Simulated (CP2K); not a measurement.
# Inner-shell spectrum of chloropyrazine

Where do the core excitations of chloropyrazine lie (C K edge), and which settings decide that?

Method: linear-response TDDFT with core-valence separation, all-electron GAPW, in CP2K 2026.2.

**1. The starting structure**

Bond lengths: Cl1–C2 1.711 Å, C2–C3 1.386 Å, C3–N4 1.357 Å, N4–C5 1.354 Å, C5–C6 1.387 Å, C2–N7 1.351 Å, C6–N7 1.353 Å, C3–H8 1.084 Å, C5–H9 1.085 Å, C6–H10 1.084 Å. Angles: Cl1–C2–C3 121.9°, Cl1–C2–N7 115.4°, C3–C2–N7 122.8°, C2–C3–N4 122.3°, C2–C3–H8 121.8°, N4–C3–H8 115.9°, C3–N4–C5 115.0°, N4–C5–C6 122.4°, N4–C5–H9 116.1°, C6–C5–H9 121.5°, C5–C6–N7 122.7°, C5–C6–H10 121.4°, N7–C6–H10 115.9°, C2–N7–C6 114.9°.

**2. Geometry**

The start structure is a rough guess, built from the bonding pattern.

Contents of run.inp:

```
&GLOBAL
  PROJECT mol
  RUN_TYPE GEO_OPT
  PRINT_LEVEL LOW
  PREFERRED_DIAG_LIBRARY SCALAPACK
&END GLOBAL
&MOTION
  &GEO_OPT
    OPTIMIZER BFGS
    MAX_ITER 60
    MAX_FORCE 6.0E-4
    MAX_DR 6.0E-3
    RMS_DR 3.0E-3
  &END GEO_OPT
&END MOTION
&FORCE_EVAL
  &DFT
    BASIS_SET_FILE_NAME BASIS_MOLOPT_UZH
    POTENTIAL_FILE_NAME POTENTIAL_UZH
    CHARGE 0
    &MGRID
      CUTOFF 320
      REL_CUTOFF 40
    &END MGRID
    &SCF
      EPS_SCF 1.0E-6
      MAX_SCF 60
    &END SCF
    &XC
      &XC_FUNCTIONAL PBE
      &END XC_FUNCTIONAL
    &END XC
  &END DFT
  &SUBSYS
    &CELL
      ABC 12 12 12
      PERIODIC XYZ
    &END CELL
    &TOPOLOGY
      &CENTER_COORDINATES
      &END CENTER_COORDINATES
    &END TOPOLOGY
    &COORD
      Cl    2.531200   -1.577100   -0.043900
      C     1.084300   -0.663700   -0.017300
      C     1.090200    0.711200    0.155400
      N    -0.051700    1.444600    0.177900
      C    -1.192100    0.733000    0.019500
      C    -1.191000   -0.643500   -0.153000
      N    -0.053000   -1.375600   -0.175700
      H     2.011800    1.267100    0.281100
      H    -2.115200    1.302100    0.034700
      H    -2.114500   -1.198000   -0.278700
    &END COORD
    &KIND Cl
      BASIS_SET TZV2P-MOLOPT-PBE-GTH-q7
      POTENTIAL GTH-PBE-q7
    &END KIND
    &KIND C
      BASIS_SET TZV2P-MOLOPT-PBE-GTH-q4
      POTENTIAL GTH-PBE-q4
    &END KIND
    &KIND N
      BASIS_SET TZV2P-MOLOPT-PBE-GTH-q5
      POTENTIAL GTH-PBE-q5
    &END KIND
    &KIND H
      BASIS_SET TZV2P-MOLOPT-PBE-GTH-q1
      POTENTIAL GTH-PBE-q1
    &END KIND
  &END SUBSYS
&END FORCE_EVAL
```

Launch:

```sh
$ OMP_NUM_THREADS=2 cp2k.psmp -i run.inp -o run.out
```

Numbers of over 12 decimals in the logs are rounded to 6 here.

The program printed:

```text
 [... set-up and first SCF ...]
    21 DIIS/Diag.  0.82E-06    1.0     0.00000073       -59.3773373509  1.28E-13
  *** SCF run converged in    21 steps ***
  Electronic density on regular grids:        -36.0000000001       -0.0000000001
  Core density on regular grids:               35.9999999975       -0.0000000025
  Total charge density on r-space grids:       -0.0000000026
  Total charge density g-space grids:          -0.0000000026
  Overlap energy of the core charge distribution:               1.89947e-06
[...]
Total charge density on r-space grids:       -0.0000000023
  Total charge density g-space grids:          -0.0000000023
  Overlap energy of the core charge distribution:               1.66911e-06
  Self energy of the core charge distribution:               -140.942476
  Core Hamiltonian energy:                                     40.338086
  Hartree energy:                                              57.151736
  Exchange-correlation energy:                                -15.926986
  Total energy:                                               -59.379638
 ENERGY| Total FORCE_EVAL ( QS ) energy [hartree]            -59.379638
```

Wall time 3.8 min (2 threads of Arm Neoverse V2, shared host); peak memory 1 GiB; 6.6 min of CPU time.

The optimisation converged. Bond lengths (Å): Cl1–C2 1.746, C2–C3 1.404, C2–N7 1.325, C3–N4 1.337, N4–C5 1.345, C5–C6 1.394, C6–N7 1.346, C–H 1.091.

**3. C K edge, PBEh(45%), aug-pc-1**

One atom of each bonding pattern is excited: C2 (bonded to C, Cl and N), C3 (bonded to C, N and H), C5 (bonded to C, N and H) and C6 (bonded to C, N and H).

Contents of run.inp:

```
&GLOBAL
  PROJECT mol
  RUN_TYPE ENERGY
  PRINT_LEVEL LOW
  PREFERRED_DIAG_LIBRARY SCALAPACK
&END GLOBAL
&FORCE_EVAL
  &DFT
    BASIS_SET_FILE_NAME EMSL_BASIS_SETS
    POTENTIAL_FILE_NAME POTENTIAL
    AUTO_BASIS RI_XAS MEDIUM
    CHARGE 0
    &MGRID
      CUTOFF 300
      REL_CUTOFF 50
      NGRIDS 5
    &END MGRID
    &QS
      METHOD GAPW
    &END QS
    &POISSON
      PERIODIC NONE
      PSOLVER WAVELET
    &END POISSON
    &SCF
      SCF_GUESS ATOMIC
      EPS_SCF 1.0E-07
      MAX_SCF 60
    &END SCF
    &XC
      &XC_FUNCTIONAL
        &HYB_GGA_XC_PBEH
          _BETA 0.45
        &END HYB_GGA_XC_PBEH
      &END XC_FUNCTIONAL
      &HF
        FRACTION 0.45
        &MEMORY
          MAX_MEMORY 4800
        &END MEMORY
      &END HF
    &END XC
    &XAS_TDP
      &DONOR_STATES
        DEFINE_EXCITED BY_INDEX
        ATOM_LIST 2 3 5 6
        STATE_TYPES 1s 1s 1s 1s
        N_SEARCH 11
        LOCALIZE
      &END DONOR_STATES
      TAMM_DANCOFF T
      N_EXCITED 30
      GRID C 150 200
      &KERNEL
        RI_REGION 3
        &XC_FUNCTIONAL
          &HYB_GGA_XC_PBEH
            _BETA 0.45
          &END HYB_GGA_XC_PBEH
        &END XC_FUNCTIONAL
        &EXACT_EXCHANGE
          FRACTION 0.45
        &END EXACT_EXCHANGE
      &END KERNEL
    &END XAS_TDP
    &LOCALIZE
    &END LOCALIZE
  &END DFT
  &SUBSYS
    &CELL
      ABC 13 13 13
      PERIODIC NONE
    &END CELL
    &TOPOLOGY
      &CENTER_COORDINATES
      &END CENTER_COORDINATES
    &END TOPOLOGY
    &COORD
      Cl    2.569827   -1.552264   -0.094721
      C     1.062366   -0.671891   -0.044250
      C     1.087397    0.714444    0.179012
      N    -0.049002    1.416217    0.230248
      C    -1.193619    0.732692    0.051661
      C    -1.197735   -0.642918   -0.176186
      N    -0.057819   -1.356766   -0.220551
      H     2.028829    1.250526    0.311992
      H    -2.122638    1.304502    0.092787
      H    -2.127605   -1.194542   -0.329992
    &END COORD
    &KIND Cl
      BASIS_SET aug-pc-1
      POTENTIAL ALL
    &END KIND
    &KIND C
      BASIS_SET aug-pc-1
      POTENTIAL ALL
    &END KIND
    &KIND N
      BASIS_SET aug-pc-1
      POTENTIAL ALL
    &END KIND
    &KIND H
      BASIS_SET aug-pc-1
      POTENTIAL ALL
    &END KIND
  &END SUBSYS
&END FORCE_EVAL
```

The program printed:

```text
[banner, memory and clock lines left out]
 [... set-up lines ...]
 [... banner ...]
 TOTAL NUMBERS AND MAXIMUM NUMBERS
  Total number of            - Atomic kinds:                                   4
                             - Atoms:                                         10
                             - Shell sets:                                    71
                             - Shells:                                        80
                             - Primitive Cartesian functions:                134
                             - Cartesian basis functions:                    206
                             - Spherical basis functions:                    192
  Maximum angular momentum of the orbital basis functions:                     2
 SCF PARAMETERS         Density guess:                                    ATOMIC
                        max_scf:                                              60
                        max_scf_history:                                       0
                        max_diis:                                              4
                        eps_scf:                                        1.00E-07
                        eps_scf_history:                                0.00E+00
                        eps_diis:                                       1.00E-01
                        eps_eigval:                                     1.00E-05
                        level_shift [a.u.]:                             0.000000
                        Mixing method:                           DIRECT_P_MIXING
                        No outer SCF
 Extrapolation method: initial_guess
 Number of electrons:                                                         58
 Number of occupied orbitals:                                                 29
 Number of molecular orbitals:                                                29
 Number of orbital functions:                                                192
 Number of independent orbital functions:                                    192
 SCF WAVEFUNCTION OPTIMIZATION
  Step     Update method      Time    Convergence         Total energy    Change
     1 P_Mix/Diag. 0.40E+00   13.6     2.70854519      -725.5591077744 -7.26E+02
     2 P_Mix/Diag. 0.40E+00    2.6     1.98879510      -724.4877757333  1.07E+00
     3 P_Mix/Diag. 0.40E+00    2.5     1.40258697      -723.9905065950  4.97E-01
     4 P_Mix/Diag. 0.40E+00    2.6     0.99026467      -723.7464310463  2.44E-01
     5 P_Mix/Diag. 0.40E+00    2.5     0.68280233      -723.6201452996  1.26E-01
     6 P_Mix/Diag. 0.40E+00    2.6     0.46349266      -723.5518739034  6.83E-02
     7 P_Mix/Diag. 0.40E+00    2.7     0.31090823      -723.5137132867  3.82E-02
     8 P_Mix/Diag. 0.40E+00    2.7     0.20677129      -723.4918702389  2.18E-02
     9 P_Mix/Diag. 0.40E+00    2.6     0.13665184      -723.4791634032  1.27E-02
    10 P_Mix/Diag. 0.40E+00    2.6     0.08989787      -723.4716918740  7.47E-03
    11 DIIS/Diag.  0.61E-03    2.6     0.06800823      -723.4672679641  4.42E-03
    12 DIIS/Diag.  0.23E-04    2.6     0.00004387      -723.4607289632  6.54E-03
    13 DIIS/Diag.  0.54E-05    2.6     0.00011231      -723.4607289657 -2.46E-09
    14 DIIS/Diag.  0.42E-05    2.6     0.00006339      -723.4607289658 -1.63E-10
    15 DIIS/Diag.  0.28E-05    2.6     0.00001630      -723.4607289659 -5.48E-11
    16 DIIS/Diag.  0.35E-06    2.6     0.00000071      -723.4607289659 -2.16E-11
    17 DIIS/Diag.  0.26E-06    2.6     0.00000063      -723.4607289659 -1.14E-13
    18 DIIS/Diag.  0.21E-06    2.6     0.00000054      -723.4607289659 -2.27E-13
    19 DIIS/Diag.  0.46E-07    2.6     0.00000003      -723.4607289659 -1.14E-13
  *** SCF run converged in    19 steps ***
  Electronic density on regular grids:        -40.2863198689       17.7136801311
  Core density on regular grids:               58.0000000000       -0.0000000000
  Hard and soft densities (Lebedev):         -334.8710413842     -317.1573607090
  Total Rho_soft + Rho1_hard - Rho1_soft      -58.0000005441
  Total charge density (r-space):              -0.0000005441
  Total Rho_soft + Rho0_soft (g-space):        -0.0000011151
  Overlap energy of the core charge distribution:               6.44665e-06
  Self energy of the core charge distribution:               -415.123988
  Core Hamiltonian energy:                                   -308.375942
  Hartree energy:                                             135.673288
  Exchange-correlation energy:                                -11.587794
  Hartree-Fock Exchange energy:                               -28.101519
  GAPW| Exc from hard and soft atomic rho1:                   -24.705303
  GAPW| local Eh = 1 center integrals:                        -71.239477
  Total energy:                                              -723.460729
  !===========================================================================!
  !                              XAS TDP                                      !
  !    Starting TDDFPT driven X-rays absorption spectroscopy calculations     !
  !===========================================================================!
  # Create and initialize the XAS_TDP environment
 LOCALIZE| The spread relative to a set of orbitals is computed
 LOCALIZE| Orbitals to be localized: Those with index between          1 and       11
 LOCALIZE| Spread defined by the Berry phase operator
 LOCALIZE| Optimal unitary transformation generated by Jacobi algorithm
  XAS_TDP| Reference calculation: Restricted Closed-Shell Kohn-Sham
  XAS_TDP| Tamm-Dancoff Approximation (TDA): On
  XAS_TDP| Transition Dipole Representation: VELOCITY
  XAS_TDP| EPS_PGF_XAS: 1.0E-05 (= EPS_PGF_ORB)
  XAS_TDP| EPS_FILTER: 1.0E-10
  XAS_TDP| Radial Grid(s) Info: Kind,  na,  nr
                                   C, 150, 200
  XAS_TDP| RI Region's Radius:  3.00 Ang
  XAS_TDP| XC Kernel Functional(s) used for the kernel:
 [... set-up lines ...]
  XAS_TDP| Exact Exchange Kernel: Yes
  EXACT_EXCHANGE| Scale: 0.450
  EXACT_EXCHANGE| Potential : Coulomb
  EXACT_EXCHANGE| EPS_SCREENING: 1.0E-08
  XAS_TDP| Overlap matrix occupation:  1.00
  # Localizing core orbitals for better identification
    Spread Functional     sum_in -w_i ln(|z_in|^2)    sum_in w_i(1-|z_in|^2)
                          sum_in w_i(1-|z_in|^2)/n
    Initial Spread (Berry) :                 1.4689973047        1.4660293172
                                             0.1332753925
    Localization by iterative Jacobi rotation
    Localization  for spin   1 converged in   4924 iterations
    Spread Functional     sum_in -w_i ln(|z_in|^2)    sum_in w_i(1-|z_in|^2)
                          sum_in w_i(1-|z_in|^2)/n
    Total Spread (Berry) :                   1.2240811054        1.2222962813
                                             0.1111178438
  # Diagonalize localized MOs wrt the KS matrix in the subspace of each excited
    atom for better donor state identification.
  # Assign the relevant subset of the   11  lowest energy MOs to excited atoms
                    Associated    Associated        Distance to   MO spread (Ang^2)
  Spin  MO index    atom index     atom kind    MO center (Ang)   -w_i ln(|z_ij|^2)
     1         4             2             C          5.853E-05           2.772E-02
     1         5             3             C          5.203E-05           2.774E-02
     1         6             6             C          6.500E-05           2.773E-02
     1         7             5             C          5.412E-05           2.774E-02
  # Integrating the xc kernel on the atomic grids ...
      Excited atom, natoms in RI_REGION:
                 2                    8
                 3                    8
                 5                    8
                 6                    8
  # Computing the RI 3-center Coulomb integrals ...
  # Computing the RI 3-center Exchange integrals for batch    1(/   2) of 2 atoms of kind: C
  # Start of calculations for donor state of type 1s for atom   3 of kind C
    The following localized MO(s) have been associated with the donor state(s)
    based on the overlap with the components of a minimal STO basis:
                                             Spin   MO index     overlap(sum)
                                                1          5          0.99317
    The next best overlap for spin 1 is 0.00000 for MO with index    1
    Mulliken population analysis retricted to the associated MO(s) yields:
                                                  Spin  MO index     charge
                                                     1         5      0.993
    Calculations done:
    First singlet XAS excitation energy (eV):                281.362687
  # Start of calculations for donor state of type 1s for atom   5 of kind C
    The following localized MO(s) have been associated with the donor state(s)
    based on the overlap with the components of a minimal STO basis:
                                             Spin   MO index     overlap(sum)
                                                1          7          0.99276
    The next best overlap for spin 1 is 0.00000 for MO with index    1
    Mulliken population analysis retricted to the associated MO(s) yields:
                                                  Spin  MO index     charge
                                                     1         7      0.993
    Calculations done:
    First singlet XAS excitation energy (eV):                281.390345
  # Computing the RI 3-center Exchange integrals for batch    2(/   2) of 2 atoms of kind: C
  # Start of calculations for donor state of type 1s for atom   2 of kind C
    The following localized MO(s) have been associated with the donor state(s)
    based on the overlap with the components of a minimal STO basis:
                                             Spin   MO index     overlap(sum)
                                                1          4          0.98889
    The next best overlap for spin 1 is 0.00000 for MO with index    1
    Mulliken population analysis retricted to the associated MO(s) yields:
                                                  Spin  MO index     charge
                                                     1         4      0.988
    Calculations done:
    First singlet XAS excitation energy (eV):                282.727721
  # Start of calculations for donor state of type 1s for atom   6 of kind C
    The following localized MO(s) have been associated with the donor state(s)
    based on the overlap with the components of a minimal STO basis:
                                             Spin   MO index     overlap(sum)
                                                1          6          0.99194
    The next best overlap for spin 1 is 0.00000 for MO with index    1
    Mulliken population analysis retricted to the associated MO(s) yields:
                                                  Spin  MO index     charge
                                                     1         6      0.992
    Calculations done:
    First singlet XAS excitation energy (eV):                281.359806
  !===========================================================================!
  !     End of TDDFPT driven X-rays absorption spectroscopy calculations      !
  !===========================================================================!
 ENERGY| Total FORCE_EVAL ( QS ) energy [hartree]           -723.460729
```

Elapsed: 80 s, on 2 threads; peak memory 2.1 GiB.

192 basis functions. The leading line of an atom is its first one with 35 % of the strongest within 2.5 eV of its lowest line over the strength cut. The first lines with a strength over 0.0015, states within 0.01 eV together:

| atom | energy (eV) | states | strength, one atom |
| --- | --- | --- | --- |
| C2 (bonded to C, Cl and N) | 282.73 | 1 | 0.0588 |
|  | 284.50 | 1 | 0.0034 |
|  | 284.83 | 1 | 0.0558 |
|  | 288.50 | 1 | 0.0015 |
|  | 288.66 | 1 | 0.0018 |
|  | 289.19 | 1 | 0.0020 |
|  | 289.72 | 1 | 0.0045 |
| C3 (bonded to C, N and H) | 281.36 | 1 | 0.0542 |
|  | 283.31 | 1 | 0.0036 |
|  | 285.44 | 1 | 0.0162 |
|  | 286.20 | 1 | 0.0024 |
|  | 286.55 | 1 | 0.0028 |
|  | 287.03 | 1 | 0.0034 |
|  | 287.56 | 1 | 0.0019 |
| C5 (bonded to C, N and H) | 281.39 | 1 | 0.0550 |
|  | 282.94 | 1 | 0.0031 |
|  | 285.24 | 1 | 0.0131 |
|  | 286.36 | 1 | 0.0035 |
|  | 286.74 | 1 | 0.0031 |
|  | 287.10 | 1 | 0.0015 |
|  | 287.38 | 1 | 0.0042 |
| C6 (bonded to C, N and H) | 281.36 | 1 | 0.0561 |
|  | 283.27 | 1 | 0.0030 |
|  | 285.39 | 1 | 0.0132 |
|  | 286.48 | 1 | 0.0038 |
|  | 286.75 | 1 | 0.0040 |
|  | 286.84 | 1 | 0.0033 |
|  | 286.86 | 1 | 0.0049 |

On this uncorrected scale the thresholds (GW2X ionisation energy less its shift, from the run below) lie at C2 289.0, C3 287.7, C5 287.5 and C6 287.6 eV; lines above them are discretised continuum.

Broadened with Gaussians of full width 0.5 eV, alike atoms added (oscillator strength per eV; rows of zeros left out):

| E (eV) | sum | C2 | C3 | C5 |
| --- | --- | --- | --- | --- |
| 280.75 | 0.005 | 0.000 | 0.002 | 0.001 |
| 281.00 | 0.068 | 0.000 | 0.024 | 0.019 |
| 281.25 | 0.263 | 0.000 | 0.088 | 0.083 |
| 281.50 | 0.257 | 0.000 | 0.082 | 0.090 |
| 281.75 | 0.064 | 0.000 | 0.020 | 0.025 |
| 282.00 | 0.004 | 0.000 | 0.001 | 0.002 |
| 282.25 | 0.009 | 0.009 | 0.000 | 0.000 |
| 282.50 | 0.063 | 0.062 | 0.000 | 0.001 |
| 282.75 | 0.114 | 0.109 | 0.000 | 0.004 |
| 283.00 | 0.059 | 0.049 | 0.002 | 0.006 |
| 283.25 | 0.020 | 0.006 | 0.007 | 0.002 |
| 283.50 | 0.008 | 0.000 | 0.005 | 0.000 |
| 283.75 | 0.001 | 0.000 | 0.001 | 0.000 |
| 284.00 | 0.001 | 0.000 | 0.000 | 0.000 |
| 284.25 | 0.006 | 0.006 | 0.000 | 0.000 |
| 284.50 | 0.039 | 0.039 | 0.000 | 0.000 |
| 284.75 | 0.103 | 0.101 | 0.000 | 0.002 |
| 285.00 | 0.096 | 0.076 | 0.004 | 0.013 |
| 285.25 | 0.079 | 0.015 | 0.020 | 0.024 |
| 285.50 | 0.064 | 0.001 | 0.029 | 0.012 |
| 285.75 | 0.019 | 0.000 | 0.011 | 0.002 |
| 286.00 | 0.007 | 0.000 | 0.004 | 0.002 |
| 286.25 | 0.018 | 0.000 | 0.006 | 0.007 |
| 286.50 | 0.033 | 0.000 | 0.007 | 0.011 |
| 286.75 | 0.043 | 0.000 | 0.007 | 0.011 |
| 287.00 | 0.038 | 0.000 | 0.011 | 0.010 |
| 287.25 | 0.032 | 0.000 | 0.009 | 0.013 |
| 287.50 | 0.039 | 0.000 | 0.006 | 0.021 |
| 287.75 | 0.047 | 0.000 | 0.011 | 0.022 |
| 288.00 | 0.059 | 0.001 | 0.027 | 0.014 |
| 288.25 | 0.051 | 0.003 | 0.026 | 0.007 |
| 288.50 | 0.032 | 0.006 | 0.010 | 0.004 |
| 288.75 | 0.025 | 0.005 | 0.008 | 0.005 |
| 289.00 | 0.037 | 0.004 | 0.010 | 0.017 |
| 289.25 | 0.043 | 0.005 | 0.010 | 0.021 |
| 289.50 | 0.034 | 0.009 | 0.008 | 0.008 |
| 289.75 | 0.038 | 0.015 | 0.011 | 0.004 |
| 290.00 | 0.044 | 0.012 | 0.013 | 0.012 |
| 290.25 | 0.045 | 0.008 | 0.006 | 0.014 |
| 290.50 | 0.049 | 0.011 | 0.006 | 0.006 |
| 290.75 | 0.049 | 0.012 | 0.012 | 0.005 |

[end of part 1 of 3]

[Banner, clock and machine lines of the logs are left out without a mark of their own.]

[Logs are printed without paths, hosts, clocks, repeated set-up lines and the standing remarks that a program may print on its own settings, such as how far it seeks lower states.]

[Hosts, paths, dates, database ids (printed as entryN), source tags and the programs' standing remarks are cut or masked in the printed files.]
